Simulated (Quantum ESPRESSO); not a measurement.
# 1T-CoCl2, 1 layer: solver and mixing choices, part 2 of 6

Aim: which eigensolver and mixing brings 1T-CoCl2, 1 layer to self-consistency fastest, and whether the result stays the same.

Quantum ESPRESSO 7.5; plane-wave DFT, PBE, GBRV ultrasoft pseudopotentials.

So far. Step 2 (Self-consistent run: david, local-TF mixing, beta 0.4 …): Inside the slab this potential holds the local part of the pseudopotentials, which can be repulsive at the nuclei; only its value in the vacuum has a meaning of its own.

**3. SCF with pw.x: david, plain mixing, beta 0.4, history 8**

Contents of c1.in:

```
&control
  prefix = 'c1'
  outdir = './out'
  pseudo_dir = './pseudo'
  calculation = 'scf'
  tprnfor = .true.
/
&system
  ibrav = 0
  nat = 3
  ntyp = 2
  ecutwfc = 40
  ecutrho = 200
  occupations = 'smearing'
  smearing = 'fd'
  degauss = 0.004
  assume_isolated = 'esm'
  esm_bc = 'bc1'
  nspin = 2
  starting_magnetization(2) = 0.5
/
&electrons
  conv_thr = 1e-07
  mixing_beta = 0.4
  electron_maxstep = 80
  mixing_mode = 'plain'
  diagonalization = 'david'
  mixing_ndim = 8
/
ATOMIC_SPECIES
  Cl  35.4500  cl_pbe_v1.4.uspp.F.UPF
  Co  58.9332  co_pbe_v1.2.uspp.F.UPF
CELL_PARAMETERS angstrom
  3.54000000000000 0.00000000000000 0.00000000000000
  -1.77000000000000 3.06572992939691 0.00000000000000
  0.00000000000000 0.00000000000000 18.81875671820065
ATOMIC_POSITIONS crystal
  Cl  0.666666666667 0.333333333333 -0.048322977587
  Co  0.000000000000 0.000000000000 0.000000000000
  Cl  0.333333333333 0.666666666667 0.048322977587
K_POINTS automatic
  12 12 1 0 0 0
```

Command:

```bash
$ OMP_NUM_THREADS=1 mpirun -n 4 pw.x -nk 4 -in c1.in > c1.out
```

What it wrote:

```text
[banner, memory and clock lines left out]
Program PWSCF v.7.5 starts
[...]
Message from routine setup:
[...]
number of electrons       =        31.00
     number of Kohn-Sham states=           20
     kinetic-energy cutoff     =      40.0000  Ry
     charge density cutoff     =     200.0000  Ry
[...]
number of k points=    19  Fermi-Dirac smearing, width (Ry)=  0.0040
[...]
Dense  grid:    65645 G-vectors     FFT dimensions: (  32,  32, 162)
[...]
negative rho (up, down):  1.571E-02 1.606E-02
     Starting wfcs are   21 randomized atomic wfcs
[...]
negative rho (up, down):  1.584E-02 1.544E-02
[...]
estimated scf accuracy    <       4.22467828 Ry
     total magnetization       =     4.19 Bohr mag/cell
     absolute magnetization    =     4.44 Bohr mag/cell
[...]
negative rho (up, down):  1.561E-02 1.506E-02
[...]
estimated scf accuracy    <       8.15053059 Ry
     total magnetization       =     1.05 Bohr mag/cell
     absolute magnetization    =     1.25 Bohr mag/cell
[...]
negative rho (up, down):  1.567E-02 1.453E-02
[...]
estimated scf accuracy    <       0.34505290 Ry
     total magnetization       =     3.00 Bohr mag/cell
     absolute magnetization    =     3.13 Bohr mag/cell
[...]
negative rho (up, down):  1.568E-02 1.418E-02
[...]
estimated scf accuracy    <       0.06105360 Ry
     total magnetization       =     2.99 Bohr mag/cell
     absolute magnetization    =     3.09 Bohr mag/cell
[...]
negative rho (up, down):  1.566E-02 1.418E-02
[...]
estimated scf accuracy    <       0.04245495 Ry
     total magnetization       =     2.25 Bohr mag/cell
     absolute magnetization    =     2.34 Bohr mag/cell
[...]
negative rho (up, down):  1.568E-02 1.421E-02
[...]
estimated scf accuracy    <       0.04238211 Ry
     total magnetization       =     2.28 Bohr mag/cell
     absolute magnetization    =     2.36 Bohr mag/cell
[...]
negative rho (up, down):  1.582E-02 1.462E-02
[...]
estimated scf accuracy    <       0.03652874 Ry
     total magnetization       =     2.22 Bohr mag/cell
     absolute magnetization    =     2.31 Bohr mag/cell
[...]
negative rho (up, down):  1.577E-02 1.465E-02
[...]
estimated scf accuracy    <       0.03779712 Ry
     total magnetization       =     1.66 Bohr mag/cell
     absolute magnetization    =     1.74 Bohr mag/cell
[...]
negative rho (up, down):  1.576E-02 1.464E-02
[...]
estimated scf accuracy    <       0.02797673 Ry
     total magnetization       =     1.41 Bohr mag/cell
     absolute magnetization    =     1.51 Bohr mag/cell
[...]
negative rho (up, down):  1.578E-02 1.469E-02
[...]
estimated scf accuracy    <       0.02860870 Ry
     total magnetization       =     1.45 Bohr mag/cell
     absolute magnetization    =     1.54 Bohr mag/cell
[...]
negative rho (up, down):  1.569E-02 1.481E-02
[...]
estimated scf accuracy    <       0.03327446 Ry
     total magnetization       =     1.47 Bohr mag/cell
     absolute magnetization    =     1.55 Bohr mag/cell
[...]
negative rho (up, down):  1.542E-02 1.483E-02
[...]
estimated scf accuracy    <       0.02532610 Ry
     total magnetization       =     1.01 Bohr mag/cell
     absolute magnetization    =     1.11 Bohr mag/cell
[...]
negative rho (up, down):  1.541E-02 1.471E-02
[...]
estimated scf accuracy    <       0.02272473 Ry
     total magnetization       =     1.00 Bohr mag/cell
     absolute magnetization    =     1.06 Bohr mag/cell
[...]
negative rho (up, down):  1.511E-02 1.441E-02
[...]
estimated scf accuracy    <       0.01179049 Ry
     total magnetization       =     1.00 Bohr mag/cell
     absolute magnetization    =     1.06 Bohr mag/cell
[...]
negative rho (up, down):  1.499E-02 1.446E-02
[...]
estimated scf accuracy    <       0.00184633 Ry
     total magnetization       =     1.01 Bohr mag/cell
     absolute magnetization    =     1.08 Bohr mag/cell
[...]
negative rho (up, down):  1.503E-02 1.449E-02
[...]
estimated scf accuracy    <       0.00159178 Ry
     total magnetization       =     1.00 Bohr mag/cell
     absolute magnetization    =     1.04 Bohr mag/cell
[...]
negative rho (up, down):  1.500E-02 1.444E-02
[...]
estimated scf accuracy    <       0.00143273 Ry
     total magnetization       =     1.00 Bohr mag/cell
     absolute magnetization    =     1.04 Bohr mag/cell
[...]
negative rho (up, down):  1.501E-02 1.446E-02
[...]
estimated scf accuracy    <       0.00155150 Ry
     total magnetization       =     1.00 Bohr mag/cell
     absolute magnetization    =     1.04 Bohr mag/cell
[...]
negative rho (up, down):  1.500E-02 1.444E-02
[...]
estimated scf accuracy    <       0.00128603 Ry
     total magnetization       =     1.00 Bohr mag/cell
     absolute magnetization    =     1.04 Bohr mag/cell
[...]
negative rho (up, down):  1.499E-02 1.442E-02
[...]
estimated scf accuracy    <       0.00042779 Ry
     total magnetization       =     1.00 Bohr mag/cell
     absolute magnetization    =     1.04 Bohr mag/cell
[...]
negative rho (up, down):  1.500E-02 1.443E-02
[...]
estimated scf accuracy    <       0.00056481 Ry
     total magnetization       =     1.00 Bohr mag/cell
     absolute magnetization    =     1.04 Bohr mag/cell
[...]
negative rho (up, down):  1.501E-02 1.446E-02
[...]
estimated scf accuracy    <       0.00032767 Ry
     total magnetization       =     1.00 Bohr mag/cell
     absolute magnetization    =     1.04 Bohr mag/cell
[...]
negative rho (up, down):  1.501E-02 1.446E-02
[...]
estimated scf accuracy    <       0.00008299 Ry
     total magnetization       =     1.00 Bohr mag/cell
     absolute magnetization    =     1.04 Bohr mag/cell
[...]
negative rho (up, down):  1.503E-02 1.450E-02
[...]
estimated scf accuracy    <       0.00009205 Ry
     total magnetization       =     1.00 Bohr mag/cell
     absolute magnetization    =     1.04 Bohr mag/cell
[...]
negative rho (up, down):  1.502E-02 1.449E-02
[...]
estimated scf accuracy    <       0.00017682 Ry
     total magnetization       =     1.00 Bohr mag/cell
     absolute magnetization    =     1.04 Bohr mag/cell
[...]
negative rho (up, down):  1.501E-02 1.449E-02
[...]
estimated scf accuracy    <       0.00010996 Ry
     total magnetization       =     1.00 Bohr mag/cell
     absolute magnetization    =     1.04 Bohr mag/cell
[...]
negative rho (up, down):  1.501E-02 1.449E-02
[...]
estimated scf accuracy    <       0.00006553 Ry
     total magnetization       =     1.00 Bohr mag/cell
     absolute magnetization    =     1.04 Bohr mag/cell
[...]
negative rho (up, down):  1.501E-02 1.450E-02
[...]
estimated scf accuracy    <       0.00001092 Ry
     total magnetization       =     1.00 Bohr mag/cell
     absolute magnetization    =     1.04 Bohr mag/cell
[...]
negative rho (up, down):  1.500E-02 1.450E-02
[...]
estimated scf accuracy    <       0.00000177 Ry
     total magnetization       =     1.00 Bohr mag/cell
     absolute magnetization    =     1.04 Bohr mag/cell
[...]
negative rho (up, down):  1.500E-02 1.450E-02
[...]
estimated scf accuracy    <       0.00000384 Ry
     total magnetization       =     1.00 Bohr mag/cell
     absolute magnetization    =     1.04 Bohr mag/cell
[...]
negative rho (up, down):  1.500E-02 1.450E-02
[...]
estimated scf accuracy    <       0.00000159 Ry
     total magnetization       =     1.00 Bohr mag/cell
     absolute magnetization    =     1.04 Bohr mag/cell
[...]
negative rho (up, down):  1.500E-02 1.450E-02
[...]
estimated scf accuracy    <       0.00000055 Ry
     total magnetization       =     1.00 Bohr mag/cell
     absolute magnetization    =     1.04 Bohr mag/cell
[...]
negative rho (up, down):  1.500E-02 1.450E-02
[...]
estimated scf accuracy    <       0.00000026 Ry
     total magnetization       =     1.00 Bohr mag/cell
     absolute magnetization    =     1.04 Bohr mag/cell
[...]
negative rho (up, down):  1.500E-02 1.450E-02
[...]
the Fermi energy is    -5.0035 ev
!    total energy              =    -365.10144373 Ry
     estimated scf accuracy    <          1.3E-09 Ry
     smearing contrib. (-TS)   =      -0.00127564 Ry
     internal energy E=F+TS    =    -365.10016809 Ry
[...]
one-electron contribution =     295.43312676 Ry
     hartree contribution      =    -150.28584335 Ry
     xc contribution           =     -51.76868585 Ry
     ewald contribution        =    -458.47876564 Ry
     total magnetization       =     1.00 Bohr mag/cell
     absolute magnetization    =     1.04 Bohr mag/cell
     convergence has been achieved in  34 iterations
     negative rho (up, down):  1.500E-02 1.450E-02
[...]
Total force =     0.175231     Total SCF correction =     0.000096
[...]
```

Wall time 2.7 min (4 MPI ranks of Arm Neoverse N1, shared host); peak memory 0.66 GiB.

Read from the output:

- Fermi energy: -5.003 eV
- site moments: 0.0541, 0.8482, 0.0541 μB
- vacuum line at the lower end of the cell, over the Fermi level: 5.003 eV
- vacuum line at the upper end of the cell, over the Fermi level: 5.003 eV

The program's own clock; routines nest. Time by routine:

```
     routine  wall time (s)  calls
       PWSCF          163.2      1
   electrons            160      1
     c_bands          117.1     34
     cegterg           98.8    340
       h_psi           80.1   2035
        fftw          77.54  44192
    vloc_psi          70.81   2035
    sum_band          27.05     34
        newd           7.43     35
    v_of_rho           6.98     35
      calbec           6.07   2415
  add_vuspsi           4.62   2035
       s_psi           4.52   2035
h_psi:calbec           4.47   2035
```

Counted from each run's own zero (the Fermi level), the vacuum level differs from the first run's by +1 meV.

**4. Self-consistent run: david, plain mixing, beta 0.7, history 8**

c2.in, as its differences from the input of step 3:

```diff
@@ -1,3 +1,3 @@
 &control
-  prefix = 'c1'
+  prefix = 'c2'
   outdir = './out'
@@ -23,3 +23,3 @@
   conv_thr = 1e-07
-  mixing_beta = 0.4
+  mixing_beta = 0.7
   electron_maxstep = 80
```

Command:

```bash
$ OMP_NUM_THREADS=1 mpirun -n 4 pw.x -nk 4 -in c2.in > c2.out
```

What it wrote:

```text
[banner, memory and clock lines left out]
Program PWSCF v.7.5 starts
[...]
Message from routine setup:
[...]
number of electrons       =        31.00
     number of Kohn-Sham states=           20
     kinetic-energy cutoff     =      40.0000  Ry
     charge density cutoff     =     200.0000  Ry
[...]
number of k points=    19  Fermi-Dirac smearing, width (Ry)=  0.0040
[...]
Dense  grid:    65645 G-vectors     FFT dimensions: (  32,  32, 162)
[...]
negative rho (up, down):  1.571E-02 1.606E-02
     Starting wfcs are   21 randomized atomic wfcs
[...]
negative rho (up, down):  1.599E-02 1.500E-02
[...]
estimated scf accuracy    <       4.22467828 Ry
     total magnetization       =     4.19 Bohr mag/cell
     absolute magnetization    =     4.44 Bohr mag/cell
[...]
negative rho (up, down):  1.546E-02 1.452E-02
[...]
estimated scf accuracy    <      22.08962016 Ry
     total magnetization       =     0.25 Bohr mag/cell
     absolute magnetization    =     0.45 Bohr mag/cell
[...]
negative rho (up, down):  1.537E-02 1.394E-02
[...]
estimated scf accuracy    <       0.45895139 Ry
     total magnetization       =     2.99 Bohr mag/cell
     absolute magnetization    =     3.08 Bohr mag/cell
[...]
negative rho (up, down):  1.530E-02 1.388E-02
[...]
estimated scf accuracy    <       0.10885600 Ry
     total magnetization       =     3.00 Bohr mag/cell
     absolute magnetization    =     3.05 Bohr mag/cell
[...]
negative rho (up, down):  1.527E-02 1.395E-02
[...]
estimated scf accuracy    <       0.01577994 Ry
     total magnetization       =     2.54 Bohr mag/cell
     absolute magnetization    =     2.60 Bohr mag/cell
[...]
negative rho (up, down):  1.528E-02 1.396E-02
[...]
estimated scf accuracy    <       0.01534454 Ry
     total magnetization       =     2.11 Bohr mag/cell
     absolute magnetization    =     2.19 Bohr mag/cell
[...]
negative rho (up, down):  1.532E-02 1.386E-02
[...]
estimated scf accuracy    <       0.01549643 Ry
     total magnetization       =     2.11 Bohr mag/cell
     absolute magnetization    =     2.19 Bohr mag/cell
[...]
negative rho (up, down):  1.583E-02 1.327E-02
[...]
estimated scf accuracy    <       0.01455743 Ry
     total magnetization       =     2.05 Bohr mag/cell
     absolute magnetization    =     2.14 Bohr mag/cell
[...]
negative rho (up, down):  1.590E-02 1.324E-02
[...]
estimated scf accuracy    <       0.08356111 Ry
     total magnetization       =     2.66 Bohr mag/cell
     absolute magnetization    =     2.70 Bohr mag/cell
[...]
negative rho (up, down):  1.632E-02 1.321E-02
[...]
estimated scf accuracy    <       0.08055328 Ry
     total magnetization       =     2.60 Bohr mag/cell
     absolute magnetization    =     2.64 Bohr mag/cell
[...]
negative rho (up, down):  1.620E-02 1.328E-02
[...]
estimated scf accuracy    <       0.03728250 Ry
     total magnetization       =     1.75 Bohr mag/cell
     absolute magnetization    =     1.86 Bohr mag/cell
[...]
negative rho (up, down):  1.623E-02 1.328E-02
[...]
estimated scf accuracy    <       0.03680337 Ry
     total magnetization       =     1.88 Bohr mag/cell
     absolute magnetization    =     1.98 Bohr mag/cell
[...]
negative rho (up, down):  1.626E-02 1.329E-02
[...]
estimated scf accuracy    <       0.03897434 Ry
     total magnetization       =     1.86 Bohr mag/cell
     absolute magnetization    =     1.96 Bohr mag/cell
[...]
negative rho (up, down):  1.630E-02 1.330E-02
[...]
estimated scf accuracy    <       0.04074759 Ry
     total magnetization       =     1.84 Bohr mag/cell
     absolute magnetization    =     1.94 Bohr mag/cell
[...]
negative rho (up, down):  1.516E-02 8.505E-02
[...]
estimated scf accuracy    <       0.04192951 Ry
     total magnetization       =     1.76 Bohr mag/cell
     absolute magnetization    =     1.87 Bohr mag/cell
[...]
negative rho (up, down):  1.521E-02 1.426E-02
[...]
estimated scf accuracy    <       1.01285378 Ry
     total magnetization       =     3.00 Bohr mag/cell
     absolute magnetization    =     3.25 Bohr mag/cell
[...]
negative rho (up, down):  1.539E-02 1.447E-02
[...]
estimated scf accuracy    <       0.04975600 Ry
     total magnetization       =     1.29 Bohr mag/cell
     absolute magnetization    =     1.38 Bohr mag/cell
[...]
negative rho (up, down):  1.514E-02 1.417E-02
[...]
estimated scf accuracy    <       0.00564586 Ry
     total magnetization       =     1.00 Bohr mag/cell
     absolute magnetization    =     1.08 Bohr mag/cell
[...]
negative rho (up, down):  1.512E-02 1.430E-02
[...]
estimated scf accuracy    <       0.03137080 Ry
     total magnetization       =     1.42 Bohr mag/cell
     absolute magnetization    =     1.50 Bohr mag/cell
[...]
negative rho (up, down):  1.508E-02 1.429E-02
[...]
estimated scf accuracy    <       0.01249415 Ry
     total magnetization       =     1.22 Bohr mag/cell
     absolute magnetization    =     1.31 Bohr mag/cell
[...]
negative rho (up, down):  1.487E-02 1.451E-02
[...]
estimated scf accuracy    <       0.00818587 Ry
     total magnetization       =     1.18 Bohr mag/cell
     absolute magnetization    =     1.27 Bohr mag/cell
[...]
negative rho (up, down):  1.497E-02 1.450E-02
[...]
estimated scf accuracy    <       0.02860591 Ry
     total magnetization       =     1.00 Bohr mag/cell
     absolute magnetization    =     1.02 Bohr mag/cell
[...]
negative rho (up, down):  1.499E-02 1.447E-02
[...]
estimated scf accuracy    <       0.00352967 Ry
     total magnetization       =     1.00 Bohr mag/cell
     absolute magnetization    =     1.03 Bohr mag/cell
[...]
negative rho (up, down):  1.500E-02 1.449E-02
[...]
estimated scf accuracy    <       0.00177276 Ry
     total magnetization       =     1.00 Bohr mag/cell
     absolute magnetization    =     1.04 Bohr mag/cell
[...]
negative rho (up, down):  1.501E-02 1.446E-02
[...]
estimated scf accuracy    <       0.00057858 Ry
     total magnetization       =     1.00 Bohr mag/cell
     absolute magnetization    =     1.05 Bohr mag/cell
[...]
negative rho (up, down):  1.500E-02 1.448E-02
[...]
estimated scf accuracy    <       0.00079985 Ry
     total magnetization       =     1.00 Bohr mag/cell
     absolute magnetization    =     1.05 Bohr mag/cell
[...]
negative rho (up, down):  1.500E-02 1.449E-02
[...]
estimated scf accuracy    <       0.00001974 Ry
     total magnetization       =     1.00 Bohr mag/cell
     absolute magnetization    =     1.04 Bohr mag/cell
[...]
negative rho (up, down):  1.500E-02 1.449E-02
[...]
estimated scf accuracy    <       0.00004091 Ry
     total magnetization       =     1.00 Bohr mag/cell
     absolute magnetization    =     1.04 Bohr mag/cell
[...]
negative rho (up, down):  1.500E-02 1.450E-02
[...]
estimated scf accuracy    <       0.00000321 Ry
     total magnetization       =     1.00 Bohr mag/cell
     absolute magnetization    =     1.04 Bohr mag/cell
[...]
negative rho (up, down):  1.500E-02 1.450E-02
[...]
estimated scf accuracy    <       0.00000011 Ry
     total magnetization       =     1.00 Bohr mag/cell
     absolute magnetization    =     1.04 Bohr mag/cell
[...]
negative rho (up, down):  1.500E-02 1.450E-02
[...]
estimated scf accuracy    <       0.00000015 Ry
     total magnetization       =     1.00 Bohr mag/cell
     absolute magnetization    =     1.04 Bohr mag/cell
[...]
negative rho (up, down):  1.500E-02 1.450E-02
[...]
the Fermi energy is    -5.0027 ev
!    total energy              =    -365.10144370 Ry
     estimated scf accuracy    <       0.00000006 Ry
     smearing contrib. (-TS)   =      -0.00127595 Ry
     internal energy E=F+TS    =    -365.10016775 Ry
[...]
one-electron contribution =     295.43751371 Ry
     hartree contribution      =    -150.29032334 Ry
     xc contribution           =     -51.76859248 Ry
     ewald contribution        =    -458.47876564 Ry
     total magnetization       =     1.00 Bohr mag/cell
     absolute magnetization    =     1.04 Bohr mag/cell
     convergence has been achieved in  32 iterations
     negative rho (up, down):  1.500E-02 1.450E-02
[...]
Total force =     0.175258     Total SCF correction =     0.000839
[...]
```

The job ended after 3.1 min (4 MPI ranks; peak memory 0.66 GiB).

This step gave:

| Property | Result |
| --- | --- |
| site moments | 0.0541, 0.8483, 0.0541 μB |

The program's own clock; routines nest. Time by routine:

```
     routine  wall time (s)  calls
       PWSCF          186.9      1
   electrons          183.7      1
     c_bands          142.7     32
     cegterg          125.9    320
       h_psi          99.64   2632
        fftw          92.73  52140
    vloc_psi          87.97   2632
    sum_band          25.89     32
      calbec           7.14   2992
        newd           7.06     33
    v_of_rho           6.72     33
  add_vuspsi            5.8   2632
       s_psi           5.66   2632
h_psi:calbec           5.61   2632
```

Counted from each run's own zero (the Fermi level), the vacuum level differs from the first run's by +0 meV.

(Continued in part 3 of 6.)

[Logs are printed without paths, hosts, clocks, repeated set-up lines and the standing remarks that a program may print on its own settings, such as how far it seeks lower states.]

[Hosts, paths, dates, database ids (printed as entryN), source tags and the programs' standing remarks are cut or masked in the printed files.]

[Maps of the electrostatic potential energy from the unnamed code leave out the sawtooth potential of an applied field or a dipole correction, so their vacuum need not be flat; planar profiles and work functions include it.]
